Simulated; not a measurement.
# What NaTaS3 (model cell, started as cubic perovskite with Ta in the octahedra) distorts into, part 3 of 3

Which phase does NaTaS3 (model cell, started as cubic perovskite with Ta in the octahedra) fall into along its unstable mode, and how much energy does it gain?

DFT PBE, scalar-relativistic, plane waves, PAW; PAW set soft_1.

So far. Step 5 (Energy along the mode, all amplitudes (two of the runs …): The lowest of the steps tried is at 0.04 Å, 0.964 meV/atom below the parent; the bottom of the well need not coincide with a step. Step 7 (The new phase in its own primitive cell): The largest force component left is 0.044 meV/Å and the pressure is 0.000 GPa, within the tolerances set. The cell now holds 22.63 Å³/atom. The relaxed cell has a = 6.843, c = 9.666 Å (conventional setting).

The structure was built from a prototype and need not be the compound's stable phase.

### Step 8. Modes of the new phase, k-mesh 6×6×6

A relaxed structure may still be a saddle point, so its zone-centre modes are computed. No field response is asked.

Contents of input.yaml:

```yaml
crystal:
  lattice:
    - [-3.4213382391, 3.4213382391, 4.8329634625]
    - [3.4213382391, -3.4213382391, 4.8329634625]
    - [3.4213382391, 3.4213382391, -4.8329634625]
  atoms:
    - { symbol: Na, position: [0.75, 0.75, 0.0] }
    - { symbol: Na, position: [0.25, 0.25, 0.0] }
    - { symbol: Ta, position: [0.5, 0.0, 0.5] }
    - { symbol: Ta, position: [0.0, 0.5, 0.5] }
    - { symbol: S, position: [0.7452134793, 0.7547865207, 0.5] }
    - { symbol: S, position: [0.2547865207, 0.2452134793, 0.5] }
    - { symbol: S, position: [0.2452134793, 0.7452134793, 0.9904269586] }
    - { symbol: S, position: [0.7547865207, 0.2547865207, 0.0095730414] }
    - { symbol: S, position: [0.75, 0.25, 0.5] }
    - { symbol: S, position: [0.25, 0.75, 0.5] }
kpoints:
  mp_grid: { grid: [6, 6, 6] }
hamiltonian:
  xc: pbe
  pseudopotentials: { kind: paw, paw: { folder: soft_1 } }
scf:
  occupations: { method: methfessel_paxton, width: 0.2 }
output:
  eigenvalues: true
phonons:
  method: dfpt
```

Started as:

```sh
> dft run input.yaml --threads 4 --pin off --max-ram 16384MiB --backend cpu --events-out ev --progress --plain --runs-dir out
```

Numbers of over 12 decimals in the logs are rounded to 6 here.

What it wrote:

```text
[...]
Crystal: 10 atoms, lattice volume = 226.290 Å³
Basis set: ecut = 420 eV, 4477 PW (Γ), exchange–correlation on 96×96×96 points (8 copies of the dense FFT grid, shifted against one another)
Bands: 50, of which v1, the nominal top of the filled ones, is band 40 counted from 1 (39 counted from 0)
Symmetry: 16 space group operations
k-points: 112 of 216 (irreducible under 1 space group operation, time reversal used)
[...]
SCF iter   1: F=—  HF=-28261.041395 eV  |F-HF|=—  |Δ(HF+E_count)|=         —  Δρ=3.76e-2  dr2=2.22e0  ethr=3.10e-3  ⟨swp⟩=7.9  Hψ=23271  notcnv=0
[...]
SCF iter  11: F=-28260.259667 eV  HF=-28260.259667 eV  |F-HF|=1.09e-11  |Δ(HF+E_count)|=  3.86e-10  S|Δr|=    0.00e0  Δρ=5.07e-8  dr2=6.91e-12  ethr=1.00e-12  ⟨swp⟩=13.9  Hψ=33369  notcnv=0
SCF 1 converged in 11 iterations: F = -28260.259667 eV  dr2 = 6.91e-12
[...]
DFPT response loops at Γ: preconditioner auto → Kerker (q_TF=auto, 2.294 Å⁻¹) (partly filled bands, converged f_vac=0.031); β = 1.00, the filter's whole step (`scf.mixing.beta` (0.50) is not read by the response loops under this deck's `scf.mixing.preconditioner`; to damp them name `kerker` or `kerker_dos`, under which they read `scf.mixing.beta`, and type it under 1.00, their step now; both keys bind the ground state too); Broyden in place of MSR1
SCF converged after 11 iterations
[...]
Free energy (F): -28260.259667 eV
[...]
Internal energy: -28260.271443 eV  (E = F + TS)
E sigma→0 (E₀):  -28260.262611 eV
Entropy (-TS):   0.011776 eV (1.178 meV/atom)
Fermi energy:    6.223671 eV
[...]
--- Band table (eV; the first three rows and the last of 112) ---
  k-point 0: bands = [... 36 lower, 5.5395, 5.6125, 5.6797, 5.6797, 6.3445, 6.3445, 6.4036, 8.1566, ... 6 higher]
  k-point 1: bands = [... 36 lower, 5.3590, 5.6925, 5.9082, 5.9385, 6.3387, 6.7796, 6.8116, 8.1805, ... 6 higher]
  k-point 2: bands = [... 36 lower, 4.9513, 5.3637, 5.3656, 5.7184, 6.3273, 7.9816, 7.9898, 8.1985, ... 6 higher]
  k-point 111: bands = [... 36 lower, 4.5494, 5.3638, 5.3638, 5.6588, 6.3871, 8.1923, 8.5404, 8.5404, ... 6 higher]
--- Phonons (Γ-DFPT): 8 representative perturbations + reference, on 112 of 216 k-points (Σ response iterations 27) ---
  k mesh reduced under 1 symmetry operation, with k and −k counted as one. Each operation leaves every solved perturbation unchanged. A smaller set is not used because it would not reduce the number of displacements times k-points to solve
  ASR residual: 1.205e-4 → 0.000e0 eV/Å²; symmetrization residual: 1.233e-5 eV/Å²
  ASR residual per site (eV/Å²): 7.67e-5 7.67e-5 1.20e-4 1.20e-4 6.56e-6 6.56e-6 6.56e-6 6.56e-6 3.34e-5 3.34e-5
  Γ frequencies (cm⁻¹): -102.72 -102.72 -97.81 -39.47 -39.47 -38.78 -19.99 -19.99 -17.88 0.00 0.00 0.00 20.53 41.62 41.62 86.72 95.76 95.76 97.04 162.87 163.61 163.61 205.42 207.09 207.09 239.77 332.65 339.95 339.95 492.95
  non-analytic LO–TO correction: not included (Born effective charges unavailable; polar crystals: no LO–TO splitting at Γ)
```

Run time: 6.6 min. Hardware: 4 threads of Arm Neoverse V1, shared host; peak memory 3.7 GiB; 26 min of CPU time.

Numbers from this step:

* sum-rule residual before enforcement: 1.20e-4 eV/Å²
* point group: 4/mmm
* highest optical mode at the zone centre (no LO-TO term): 492.9 cm⁻¹
* lowest optical zone-centre mode: -102.7 cm⁻¹

Patterns of degenerate modes are one choice out of their space. Modes at Γ, with each element's share of the kinetic energy (negative means imaginary):

| mode | frequency (cm⁻¹) | symmetry | Na % | Ta % | S % |
| --- | --- | --- | --- | --- | --- |
| 1 | -102.7 | Eg | 0 | 0 | 100 |
| 2 | -102.7 | Eg | 0 | 0 | 100 |
| 3 | -97.8 | B1g | 0 | 0 | 100 |
| 4 | -39.5 | Eu | 91 | 2 | 7 |
| 5 | -39.5 | Eu | 91 | 2 | 7 |
| 6 | -38.8 | A2u | 89 | 1 | 10 |
| 7 | -20.0 | Eg | 100 | 0 | 0 |
| 8 | -20.0 | Eg | 100 | 0 | 0 |
| 9 | -17.9 | A2g | 100 | 0 | 0 |
| 10 | 0.0 | acoustic | 8 | 60 | 32 |
| 11 | 0.0 | acoustic | 8 | 60 | 32 |
| 12 | 0.0 | acoustic | 8 | 60 | 32 |
| 13 | 20.5 | A2u | 4 | 37 | 59 |
| 14 | 41.6 | Eu | 1 | 41 | 58 |
| 15 | 41.6 | Eu | 1 | 41 | 58 |
| 16 | 86.7 | B2g | 0 | 0 | 100 |
| 17 | 95.8 | Eu | 0 | 0 | 100 |
| 18 | 95.8 | Eu | 0 | 0 | 100 |
| 19 | 97.0 | B1u | 0 | 0 | 100 |
| 20 | 162.9 | B1u | 0 | 100 | 0 |
| 21 | 163.6 | Eu | 0 | 92 | 8 |
| 22 | 163.6 | Eu | 0 | 92 | 8 |
| 23 | 205.4 | A2g | 0 | 0 | 100 |
| 24 | 207.1 | Eg | 0 | 0 | 100 |
| 25 | 207.1 | Eg | 0 | 0 | 100 |
| 26 | 239.8 | A1g | 0 | 0 | 100 |
| 27 | 332.6 | A2u | 0 | 1 | 99 |
| 28 | 339.9 | Eu | 0 | 4 | 96 |
| 29 | 339.9 | Eu | 0 | 4 | 96 |
| 30 | 492.9 | B2g | 0 | 0 | 100 |

Displacements in mode 1 (-102.7 cm⁻¹), the largest set to 1:
```
Na1  0.01  0.00  0.00
Na2 -0.01  0.00  0.00
Ta3  0.00  0.00  0.00
Ta4  0.00  0.00  0.00
S5   0.00  0.00 -0.81
S6   0.00  0.00  0.81
S7   0.00  0.00 -0.60
S8   0.00  0.00  0.60
S9  -1.00  0.15  0.00
S10  1.00 -0.15  0.00
```

Displacements in mode 21 (163.6 cm⁻¹), the largest set to 1:
```
Na1  0.00  0.04  0.00
Na2  0.00  0.04  0.00
Ta3  1.00 -0.16  0.00
Ta4 -1.00 -0.15  0.00
S5   0.29  0.14  0.00
S6   0.29  0.14  0.00
S7  -0.29  0.14  0.00
S8  -0.29  0.14  0.00
S9   0.00  0.56  0.00
S10  0.00  0.56  0.00
```

Before it was imposed, the acoustic sum rule was missed by 1.2e-4 eV/Å². Small misses are needed for a sound result but don't prove that mesh and cutoff are converged. The lowest optical mode is imaginary, 102.7i cm⁻¹, so the energy falls along it.

### Step 9. Results

```json
{"unstable mode of the parent": "q = (-0.5, -0.5, -0.5), 143i cm⁻¹", "depth at the lowest point sampled": "0.964 meV/atom", "largest atomic shift at that point": "0.04 Å", "space group reached (within 0.01 Å)": "I4/mcm", "energy gained over the parent (first relaxation, on the mesh of the frozen mode)": "1.20 meV/atom", "volume per atom, phase reached": "22.6 Å³", "gap on the k-mesh, phase reached": "0.194 eV", "lowest optical zone-centre mode, phase reached": "-103 cm⁻¹", "highest optical mode at the zone centre (no LO-TO term), phase reached": "493 cm⁻¹"}
```

**Reading.** Along this mode the structure falls into I4/mcm, 1.20 meV/atom below the parent. At the parent's cell the well is 0.964 meV/atom deep on the steps tried, with its lowest point at a shift of 0.04 Å. Relaxing atoms and cell changes the gain by +0.23 meV/atom against the lowest step (energies at zero smearing). The new phase still has an imaginary mode at the zone centre of its cell, so it is a saddle point on the way to a lower structure. How so shallow a well moves with the k mesh was not tested. Of the 6 patterns followed to their end from this parent, this one ends 78.3 meV/atom above the lowest, Imma. Another end point lies within 1 meV/atom; how such a difference moves with mesh and cutoff was not tested. Each path keeps the symmetry of its pattern, so a lower phase may lie along a pattern not tried. With no gap, or one that is small against the smearing, the frequencies hang on the k mesh and the smearing, most of all near Kohn anomalies. Spin-orbit coupling is left out, which can matter for the heavy elements here. A phonon run warned that its eigensolver left some bands unconverged in a pass. The starting cell was built on a prototype and not taken from a measurement, so the phase need not exist.

[Logs are printed without paths, hosts, clocks, repeated set-up lines and the standing remarks that a program may print on its own settings, such as how far it seeks lower states.]

[Hosts, paths, dates, database ids (printed as entryN), source tags and the programs' standing remarks are cut or masked in the printed files.]
